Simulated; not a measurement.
# SnH2C (chair-type functionalised monolayer): band gap by G0W0 on PBE

Aim: the quasiparticle gap of SnH2C (chair-type functionalised monolayer), starting from PBE.

Program: an electronic-structure code. Level of theory: PBE, then G0W0 on it, plane waves, PAW. Results are calculated unless marked as measured.

### 1. The structure

The cell holds 4 atoms: 1 C, 1 Sn and 2 H. Cell: a = 3.424 Å, b = 3.424 Å, c = 34.000 Å, α = 90.0°, β = 90.0°, γ = 120.0°. Vacuum lies along c.

Structure file:

```cif
data_structure
_symmetry_space_group_name_H-M 'P 1'
_symmetry_Int_Tables_number 1
_cell_length_a 3.4242
_cell_length_b 3.4242
_cell_length_c 34.0000
_cell_angle_alpha 90.000
_cell_angle_beta 90.000
_cell_angle_gamma 120.000
_cell_volume 345.25
loop_
_atom_site_label
_atom_site_type_symbol
_atom_site_fract_x
_atom_site_fract_y
_atom_site_fract_z
_atom_site_occupancy
C1 C 0.33333 0.66667 0.51969 1
Sn2 Sn 0.66667 0.33333 0.49913 1
H3 H 0.33333 0.66667 0.55023 1
H4 H 0.66667 0.33333 0.44977 1
```

The start is a generated structure, not a measured one. The Coulomb interaction is cut off across the vacuum.

### 2. Relaxing the structure

A relaxation at this level of theory: leftover forces would pass straight into the levels.

This step: DFT, PBE, plane waves, PAW; PAW set soft_1.

input.yaml

```yaml
crystal:
  lattice:
    - [3.4242377, 0.0, 0.0]
    - [-1.71211885, 2.9654768368, 0.0]
    - [0.0, 0.0, 34.0]
  atoms:
    - { symbol: C, position: [0.3333333333, 0.6666666667, 0.5196892157] }
    - { symbol: Sn, position: [0.6666666667, 0.3333333333, 0.4991313725] }
    - { symbol: H, position: [0.3333333333, 0.6666666667, 0.5502333334] }
    - { symbol: H, position: [0.6666666667, 0.3333333333, 0.4497666666] }
  periodic: [true, true, false]
kpoints:
  mp_grid: { grid: [9, 9, 1] }
hamiltonian:
  xc: pbe
  pseudopotentials: { kind: paw, paw: { folder: soft_1 } }
scf:
  occupations: { method: fermi_dirac, width: 0.02 }
relax:
  f_tol: 0.01
  max_steps: 100
  cell: {}
```

Command:

```sh
> dft run input.yaml --threads 4 --pin off --max-ram 17510MiB --backend cpu --events-out ev --progress --plain --runs-dir out
```

Numbers of over 12 decimals in the logs are rounded to 6 here.

What it wrote:

```text
Engine: dft, aarch64-unknown-linux-gnu
Pseudopotentials: kind: paw
Pseudopotential: C, paw, valence charge 4, recommended cutoff 420 eV (normal), soft_1/C.paw
Pseudopotential: Sn, paw, valence charge 14, recommended cutoff 420 eV (normal), soft_1/Sn.paw
Pseudopotential: H, paw, valence charge 1, recommended cutoff 420 eV (normal), soft_1/H.paw
Functional definition: PBE
  parameter kappa = 0.804
  parameter beta = 0.066725
  exchange = pbe_x(kappa = kappa, mu = beta*pi^2/3)
  correlation = pbe_c(beta = beta)
Crystal: 4 atoms, lattice volume = 345.253 Å³
Basis set: ecut = 420 eV, 6737 PW (Γ), exchange–correlation on 48×48×480 points (8 copies of the dense FFT grid, shifted against one another)
Bands: 14, of which v1, the nominal top of the filled ones, is band 10 counted from 1 (9 counted from 0)
Symmetry: 6 space group operations
Space group: P3m1 (ITA 156), of the structure as read, at distance tolerance 7.0e-5 Å
k-points: 12 of 81 (time reversal used)
Non-local potential: C, projectors of the file, l = 0: 2, l = 1: 2, l = 2: 1
Non-local potential: Sn, projectors of the file, l = 0: 2, l = 1: 2, l = 2: 2, l = 3: 1
Non-local potential: H, projectors of the file, l = 0: 2, l = 1: 1
PAW form: soft (Blöchl's): semilocal exchange-correlation on the pseudo side does not see the compensation charge
PAW one-centre angular grid: C, 110 points (default); XC on 64 Gauss nodes
PAW one-centre angular grid: Sn, 590 points (default); XC on 64 Gauss nodes
PAW one-centre angular grid: H, 110 points (default); XC on 64 Gauss nodes
Initial density: superposition of atomic densities (neutral atoms: chi_scale 0, normalization atom)
Initial wavefunctions: pseudopotential atomic-orbital guess
Functional: x = pbe(κ = 0.804, μ = 0.219515), c = pbe(β = 0.066725)
SCF iter   1: F=—  HF=-6308.557455 eV  |F-HF|=—  |Δ(HF+E_count)|=         —  Δρ=4.65e-2  dr2=1.07e1  ethr=3.10e-3  ⟨swp⟩=13.3  Hψ=1717  notcnv=0
preconditioner: auto → Resta (q_TF=auto, 1.697 Å⁻¹)  ε∞=1.2  [insulator: Δε(μ)=4.676 eV  Ē_g=18.857 eV  σ=0.020 eV  W_gap=1.00  n_scr=18 (ndim 8)  ℏωp=8.9 eV  f_vac=0.804  D(μ)=0.00/eV (n_scr^D=0)  ε∞_Penn≈1.2  vacuum switching on, ρ_ref=2.6e-2 e/Å³]
SCF iter   2: F=—  HF=-6305.937657 eV  |F-HF|=—  |Δ(HF+E_count)|=    2.62e0  Δρ=2.27e-2  dr2=2.64e0  ethr=3.10e-3  ⟨swp⟩=6.2  Hψ=690  notcnv=0
SCF iter   3: F=—  HF=-6305.446772 eV  |F-HF|=—  |Δ(HF+E_count)|=   4.91e-1  Δρ=8.44e-3  dr2=4.48e-1  ethr=3.10e-3  ⟨swp⟩=5.0  Hψ=544  notcnv=0
SCF iter   4: F=—  HF=-6305.352861 eV  |F-HF|=—  |Δ(HF+E_count)|=   9.39e-2  Δρ=3.89e-3  dr2=4.53e-2  ethr=2.24e-3  ⟨swp⟩=4.2  Hψ=408  notcnv=0
SCF iter   5: F=—  HF=-6305.344725 eV  |F-HF|=—  |Δ(HF+E_count)|=   8.14e-3  Δρ=9.96e-4  dr2=2.88e-3  ethr=2.26e-4  ⟨swp⟩=5.6  Hψ=445  notcnv=0
SCF iter   6: F=—  HF=-6305.344683 eV  |F-HF|=—  |Δ(HF+E_count)|=   4.22e-5  Δρ=2.43e-4  dr2=1.04e-4  ethr=1.44e-5  ⟨swp⟩=4.6  Hψ=419  notcnv=0
SCF iter   7: F=—  HF=-6305.344749 eV  |F-HF|=—  |Δ(HF+E_count)|=   6.66e-5  Δρ=5.40e-5  dr2=6.94e-6  ethr=5.18e-7  ⟨swp⟩=2.8  Hψ=332  notcnv=0
SCF iter   8: F=—  HF=-6305.344743 eV  |F-HF|=—  |Δ(HF+E_count)|=   6.07e-6  Δρ=9.40e-6  dr2=3.56e-7  ethr=3.47e-8  ⟨swp⟩=3.3  Hψ=342  notcnv=0
SCF iter   9: F=-6305.344743 eV  HF=-6305.344743 eV  |F-HF|=1.49e-8  |Δ(HF+E_count)|=   9.84e-8  Δρ=2.98e-6  dr2=2.17e-8  ethr=5.00e-10  ⟨swp⟩=7.2  Hψ=800  notcnv=0
SCF 1 converged in 9 iterations: F = -6305.344743 eV  dr2 = 2.17e-8
  greatest PAW one-centre occupation: 0.991 electrons in one spin orbital (limit 2), on the Sn atom at site 1 (counted from 0), in its partial waves of l = 2
relax step   1: F+E_penalty+E_count = -6305.34474318 eV  Δ(F+E_penalty+E_count) = +0.000e0 eV  max|allowed force component| = 2.264e0 eV/Å  Δτ_max = 0.0000 Å  P = +6.792 N/m  Ω = 345.253 Å³  fix = [c, alpha, beta]  reactions: c +0.000 N/m  (9 SCF iters, dr2 threshold 1.00e-7 eV, accepted)
[... from here on, the SCF cycles and remarks between the steps are left out ...]
relax step   2: F+E_penalty+E_count = -6305.60554313 eV  Δ(F+E_penalty+E_count) = -2.608e-1 eV  max|allowed force component| = 7.042e-1 eV/Å  Δτ_max = 0.0508 Å  P = +1.580 N/m  Ω = 371.907 Å³  energy of the carried Pulay correction = -3.222e-3 eV  fix = [c, alpha, beta]  reactions: c +0.000 N/m  (7 SCF iters, dr2 threshold 4.00e-7 eV, accepted)
relax step   3: F+E_penalty+E_count = -6305.62756642 eV  Δ(F+E_penalty+E_count) = -2.202e-2 eV  max|allowed force component| = 7.455e-2 eV/Å  Δτ_max = 0.0124 Å  P = +0.185 N/m  Ω = 380.658 Å³  energy of the carried Pulay correction = -4.228e-3 eV  fix = [c, alpha, beta]  reactions: c +0.000 N/m  (6 SCF iters, dr2 threshold 4.00e-7 eV, accepted)
relax step   4: F+E_penalty+E_count = -6305.62774542 eV  Δ(F+E_penalty+E_count) = -1.790e-4 eV  max|allowed force component| = 4.372e-2 eV/Å  Δτ_max = 0.0044 Å  P = +0.016 N/m  Ω = 382.307 Å³  energy of the carried Pulay correction = -4.415e-3 eV  fix = [c, alpha, beta]  reactions: c +0.000 N/m  (5 SCF iters, dr2 threshold 3.47e-7 eV, accepted)
relax step   5: F+E_penalty+E_count = -6305.62785440 eV  Δ(F+E_penalty+E_count) = -1.090e-4 eV  max|allowed force component| = 7.656e-3 eV/Å  Δτ_max = 0.0033 Å  P = -0.020 N/m  Ω = 382.180 Å³  energy of the carried Pulay correction = -4.401e-3 eV  fix = [c, alpha, beta]  reactions: c -0.000 N/m  (5 SCF iters, dr2 threshold 1.19e-7 eV, accepted)
relax step   6: F+E_penalty+E_count = -6305.63471430 eV  Δ(F+E_penalty+E_count) = -6.860e-3 eV  max|allowed force component| = 9.706e-3 eV/Å  Δτ_max = 0.0000 Å  P = +0.063 N/m  Ω = 382.180 Å³  fix = [c, alpha, beta]  reactions: c +0.000 N/m  stress off target by 6.32e-2 N/m on what of the cell is left free  SCF on the basis re-selected at this cell (its energy is not comparable with the rows above)  (8 SCF iters)
relax step   7: F+E_penalty+E_count = -6305.63470808 eV  Δ(F+E_penalty+E_count) = +6.211e-6 eV  max|allowed force component| = 1.452e-3 eV/Å  Δτ_max = 0.0015 Å  P = +0.007 N/m  Ω = 382.712 Å³  energy of the carried Pulay correction = -5.865e-5 eV  fix = [c, alpha, beta]  reactions: c +0.000 N/m  (5 SCF iters, dr2 threshold 5.55e-9 eV, accepted)
relax step   8: F+E_penalty+E_count = -6305.63477085 eV  Δ(F+E_penalty+E_count) = -6.277e-5 eV  max|allowed force component| = 1.400e-3 eV/Å  Δτ_max = 0.0000 Å  P = +0.007 N/m  Ω = 382.712 Å³  fix = [c, alpha, beta]  reactions: c +0.000 N/m  stress off target by 6.98e-3 N/m on what of the cell is left free  SCF on the basis re-selected at this cell (its energy is not comparable with the rows above)  (6 SCF iters)
basis re-selected at this cell: Δ(F+E_penalty+E_count) = -6.277e-5 eV, ΔP = +0.000 N/m vs the last step (what re-selecting the basis moved, of the pressure what is left beyond the Pulay correction that the steps carried, after the strain that the cell walked since its last selection, with what the two solves' SCF thresholds leave and, on support functions, any second-order correction that the steps lacked; it is no m [...]
SCF converged after 6 iterations
Free energy (F): -6305.634771 eV
Harris-Foulkes:  -6305.634771 eV  (|F-HF|=1.41e-8)
Internal energy: -6305.634771 eV  (E = F + TS)
E sigma→0 (E₀):  -6305.634771 eV
Fermi energy:    -3.828411 eV
--- Per-component energies (eV) ---
  E_band       = -352.284088
  E_kinetic    = 280.285743
  E_local      = -25717.947402  (includes V_loc(G=0)·N_el)
  E_nonlocal   = 169.696655
  E_hartree    = 12705.231988
  E_xc         = -189.169350
  E_vxc        = -159.283680  (∫ρ·V_xc dr)
  E_paw        = -4472.461341  (= ΣΔE_a)
  E_vpaw       = -335.497983  (= ΣTr[D̂ρ^β])
  E_aug_tail   = -0.001697  (compensation charges beyond the density's cutoff)
  E_ewald      = 10918.730633
  E_smearing   = -0.000000  (= −TS)
  E_closure    = -0.000000  (closes the sum)
  Σ components = -6305.634771   (vs F -6305.634771, Δ=0.00e0)
--- Forces (eV/Å), atoms counted from 1 ---
  atom   1  C      0.00000000     0.00000000    -0.00140038
  atom   2  Sn     0.00000000    -0.00000000     0.00081770
  atom   3  H      0.00000000    -0.00000000     0.00111749
  atom   4  H     -0.00000000     0.00000000    -0.00053552
  max |Σ_I F_I| component: 6.95e-7 eV/Å
--- 2D stress c σ (N/m, compression-positive) ---
        0.006976      -0.000000       0.000000
       -0.000000       0.006976       0.000000
        0.000000       0.000000       0.000000
  P = ½ c Tr σ = 0.0070 N/m
--- Relaxed structure (6 steps of the walk, 6 accepted, 2 SCFs on fresh bases) ---
  F+E_penalty+E_count = -6305.63477085 eV   max|allowed force component| = 1.400e-3 eV/Å   (the final SCF, on the basis selected at the relaxed cell)
  cell:  # Å, volume = 382.7115 Å³
    - [3.605214, 1.339490415889169e-17, 0]
    - [-1.802607, 3.122207, 0]
    - [0, 0, 34.0]
  atoms:
    - { symbol: C, position: [0.333333, 0.666667, 0.519142] }
    - { symbol: Sn, position: [0.666667, 0.333333, 0.499553] }
    - { symbol: H, position: [0.333333, 0.666667, 0.551542] }
    - { symbol: H, position: [0.666667, 0.333333, 0.448584] }
```

Run time: 15 s. Hardware: 4 threads of Arm Neoverse V1, shared host; peak memory 0.57 GiB.

The steps of the relaxation:

```
step  energy less that of the first step (eV)  largest force component (eV/Å)  volume (Å³)
   1                                   0.0000                          2.2637       345.25
   2                                  -0.2608                          0.7042       371.91
   3                                  -0.2828                          0.0745       380.66
   4                                  -0.2830                          0.0437       382.31
   5                                  -0.2831                          0.0077       382.18
  6*                                  -0.2900                          0.0097       382.18
   7                                  -0.2900                          0.0015       382.71
  8*                                  -0.2900                          0.0014       382.71
```

Relaxation steps marked * repeat the geometry before them on a plane-wave basis chosen anew for their cell, so energy and pressure can jump there.

The run keeps the 6 symmetry operations that it works with, so distortions that break them were not tested.

```
cell as run  before  after  change
      a (Å)   3.424  3.605  +5.3 %
      b (Å)   3.424  3.605  +5.3 %
```

The atoms that moved most (Å, along periodic axes as changes of fractional coordinates times the final cell, across vacuum about the mean position):

```
atom     dx     dy      dz  length
  H3  0.000  0.000   0.044   0.044
  H4  0.000  0.000  -0.040   0.040
  C1  0.000  0.000  -0.019   0.019
 Sn2  0.000  0.000   0.014   0.014
```

Final coordinates:

```xyz
4
Lattice="3.6052 0.0000 0.0000 -1.8026 3.1222 0.0000 0.0000 0.0000 34.0000" Properties=species:S:1:pos:R:3
C     0.0000    2.0815   17.6508
Sn    1.8026    1.0407   16.9848
H     0.0000    2.0815   18.7524
H     1.8026    1.0407   15.2519
```

### 3. The PBE band structure

Levels along a band path, at the cheap level, show where the edges lie and whether the meshes to come will hold them.

The cell differs from the one that the last finished run ended in (c 34.000 → 30.200 Å).

input.yaml

```yaml
crystal:
  lattice:
    - [3.6052135561, 0.0, 0.0]
    - [-1.8026067781, 3.1222065257, 0.0]
    - [0.0, 0.0, 30.2]
  atoms:
    - { symbol: C, position: [0.3333333333, 0.6666666667, 0.5214790811] }
    - { symbol: Sn, position: [0.6666666667, 0.3333333333, 0.4994250545] }
    - { symbol: H, position: [0.3333333333, 0.6666666667, 0.5579564169] }
    - { symbol: H, position: [0.6666666667, 0.3333333333, 0.4420435831] }
  periodic: [true, true, false]
kpoints:
  mp_grid: { grid: [6, 6, 1] }
  band_path:
    path:
      - [0, 0, 0]
      - [0.5, 0, 0]
      - [0.3333333333333, 0.3333333333333, 0]
      - [0, 0, 0]
    npoints: 10
hamiltonian:
  xc: pbe
  pseudopotentials: { kind: paw, paw: { folder: soft_1 } }
scf:
  occupations: { method: fermi_dirac, width: 0.02 }
  n_extra_bands: 5
output:
  eigenvalues: true
  forces: true
  stress: true
  write_density: true
  write_potential: true
  elf: true
  volumetric_format: npy
```

What it wrote:

```text
[...]
Crystal: 4 atoms, lattice volume = 339.938 Å³
Basis set: ecut = 420 eV, 6557 PW (Γ), exchange–correlation on 50×50×432 points (8 copies of the dense FFT grid, shifted against one another)
Bands: 15, of which v1, the nominal top of the filled ones, is band 10 counted from 1 (9 counted from 0)
Symmetry: 6 space group operations
[...]
k-points: 7 of 36 (time reversal used)
[...]
SCF iter   1: F=—  HF=-6308.277735 eV  |F-HF|=—  |Δ(HF+E_count)|=         —  Δρ=4.23e-2  dr2=9.16e0  ethr=3.10e-3  ⟨swp⟩=12.3  Hψ=953  notcnv=0
[...]
SCF iter   9: F=-6305.628085 eV  HF=-6305.628085 eV  |F-HF|=2.15e-9  |Δ(HF+E_count)|=   1.39e-9  Δρ=2.56e-6  dr2=2.42e-8  ethr=5.00e-10  ⟨swp⟩=25.1  Hψ=1283  notcnv=0
SCF 1 converged in 9 iterations: F = -6305.628085 eV  dr2 = 2.42e-8
[...]
NSCF: frozen V_eff on 31 k-points
WARN: The output density's exchange-correlation potential varies sharply where the density is thin. Do not read a vacuum level from v_tot or v_xc, or from such a field of the output density. On a cell that repeats whose density bears no net charge and no dipole along the vacuum's axis use v_es (v_loc + v_h of the components); under efield.dipole_correction with no amplitude use v_es + v_field, which holds any externa [...]
SCF converged after 9 iterations
Free energy (F): -6305.628085 eV
[...]
Internal energy: -6305.628085 eV  (E = F + TS)
E sigma→0 (E₀):  -6305.628085 eV
Fermi energy:    -3.822341 eV
[...]
--- Forces (eV/Å), atoms counted from 1 ---
  atom   1  C      0.00000000     0.00000000    -0.00163767
  atom   2  Sn    -0.00000000    -0.00000000     0.00153635
  atom   3  H     -0.00000000    -0.00000000     0.00073157
  atom   4  H      0.00000000     0.00000000    -0.00067439
  max |Σ_I F_I| component: 4.41e-5 eV/Å
--- 2D stress c σ (N/m, compression-positive) ---
       -0.005236      -0.000000       0.000000
       -0.000000      -0.005236       0.000000
        0.000000       0.000000       0.000000
  P = ½ c Tr σ = -0.0052 N/m
--- Band table (eV; the first three rows and the last of 7) ---
  k-point 0: bands = [... 6 lower, -11.6384, -7.2255, -4.9086, -4.9086, -2.7499, -1.0765 (-1.0781°), -0.2755, -0.0971, ... 1 higher]
  k-point 1: bands = [... 6 lower, -11.4990, -7.2448, -6.5981, -5.3748, -1.6458 (-1.6458°), -0.6231 (-0.6246°), 0.0707, 0.1962, ... 1 higher]
  k-point 2: bands = [... 6 lower, -11.4217, -8.6963, -7.1566, -6.1307, -1.4753, 0.0181 (0.0181°), 0.3713 (0.3711°), 1.2948, ... 1 higher]
  k-point 6: bands = [... 6 lower, -11.6433, -8.8273, -8.5146, -7.1683, -0.0972, 0.8181, 1.0333, 1.7833, ... 1 higher]
  ° read free of the cell's end (the report's vacuum.weakly_bound_levels)
```

Elapsed: 4.1 s, on 4 threads; peak memory 0.53 GiB.

In the SCF lines HF is the Harris–Foulkes energy and dr2 the Hartree energy of the density residual, in eV; the loop may stop once dr2 is under the threshold and the program's other checks hold. Hψ counts applications of the Hamiltonian.

Numbers from this step:

| Quantity | Value |
| --- | --- |
| filled bands | 10 |
| gap | 2.159 eV |
| valence top at | Γ |
| conduction bottom at | Γ |
| least direct gap | 2.159 eV |
| cell height | 30.20 Å |
| thickness between outer atoms | 3.501 Å |
| ionisation potential (top face) | 4.208 eV |
| electron affinity (top face) | 2.050 eV |

The gap is direct, at Γ.

Electronic bands along the path, in eV, zero at the top of the highest nominally filled band:

```
  point  band 7  band 8  band 9  band 10  band 11  band 12  band 13  band 14
      Γ   -6.73   -2.32    0.00     0.00     2.16     3.83     4.63     4.81
halfway   -6.49   -2.95   -2.19    -0.87     3.53     4.62     5.05     5.55
      M   -6.87   -4.32   -2.33    -1.54     3.28     4.80     6.05     6.91
halfway   -6.79   -4.19   -2.69    -2.21     4.29     5.22     6.33     6.46
      K   -6.73   -3.92   -3.61    -2.26     4.81     5.73     5.94     6.69
halfway   -6.46   -3.15   -2.28    -1.52     4.27     4.85     5.23     5.64
      Γ   -6.73   -2.32    0.00     0.00     2.16     3.83     4.63     4.81
```

The electronic bands as a text plot (rows in eV, shown from -8.0 to 5.6 only):

```
    5.3 |     ++++++++++          +++        ++++++++++++++
    4.7 |+++++++  ++++++++++++++++  +++++++++++++++++++++  ++++++
    4.1 | ++++++++                ++                ++   +++++++
    3.6 |+      ++++++++++    ++++                    +++++     +
    3.0 |   ++++          ++++                             ++
    2.4 | ++                                                 +++
    1.9 |+                                                      +
    1.3 |
    0.8 |
    0.2 |***                                                 ****
   -0.4 | ********                                       *******
   -0.9 |   **    ****                                ***  **
   -1.5 |     **      **********                    **   **
   -2.1 |********************************************************
   -2.6 |       **              ****           *****  ***
   -3.2 |         **                ****   ****     **
   -3.8 |           ****              **************
   -4.3 |               **************
   -4.9 |
   -5.5 |
   -6.0 |
   -6.6 |*******************  ***********************************
   -7.2 |                   **
   -7.7 |
         Γ                   M           K                      Γ
```

Electrostatic potential energy in the ca plane at fractional y = 0.333, with atoms of Sn and H within 0.2 Å of it. With pseudopotentials it is smooth inside the atoms' cores, unlike the true potential.

Ten even steps from '0' (-27 eV) to '9' (1 eV), each cell a mean:
```
99999999999999999999986212478999999999999999
99999999999999999986671031058999999999999999
99999999999999999960050498027899999999999999
99999999999999999973350285037899999999999999
99999999999999999998873000268999999999999999
99999999999999999999987545689999999999999999
99999999999999999999998888889999999999999999
99999999999999999999999888889999999999999999
99999999999999999999998777889999999999999999
```
Columns run along c (16.0 Å, from fractional 0.21 to 0.74 of the cell; values clipped at the 3rd and 97th percentile), rows up along a (3.6 Å). Atoms in or near the plane, at fractional coordinates: Sn at (0.50, 0.67), H at (0.44, 0.67).

Valence density in the ca plane at fractional y = 0.333, with atoms of Sn and H within 0.2 Å of it. It is the smooth field of the valence electrons, not physical close to the nuclei.

Ten steps, logarithmic in the rise over the least value, from '0' (0 e/Å³) to '9' (11 e/Å³), each cell a mean:
```
00000000000000000001122344321000000000000000
00000000000000000013334787521000000000000000
00000000000000000125545899731000000000000000
00000000000000000024445899631000000000000000
00000000000000000012223566421000000000000000
00000000000000000000111233321000000000000000
00000000000000000000001122221100000000000000
00000000000000000000000122221100000000000000
00000000000000000000001223221000000000000000
```
Columns run along c (16.0 Å, from fractional 0.21 to 0.74 of the cell), rows up along a (3.6 Å). Atoms in or near the plane, at fractional coordinates: Sn at (0.50, 0.67), H at (0.44, 0.67).

[end of part 1 of 2]

[Paths, hosts, dates, memory and timing lines, banners, echoed tables and standing remarks are left out of the program output.]

[Logs are printed without paths, hosts, clocks, repeated set-up lines and the standing remarks that a program may print on its own settings, such as how far it seeks lower states.]

[Runs of the session that timed out or met a known fault of the program may be left out.]

[Cells called generated may have been cut or substituted from an entry of the Crystallography Open Database or the Materials Project.]

[Hosts, paths, dates, database ids (printed as entryN), source tags and the programs' standing remarks are cut or masked in the printed files.]
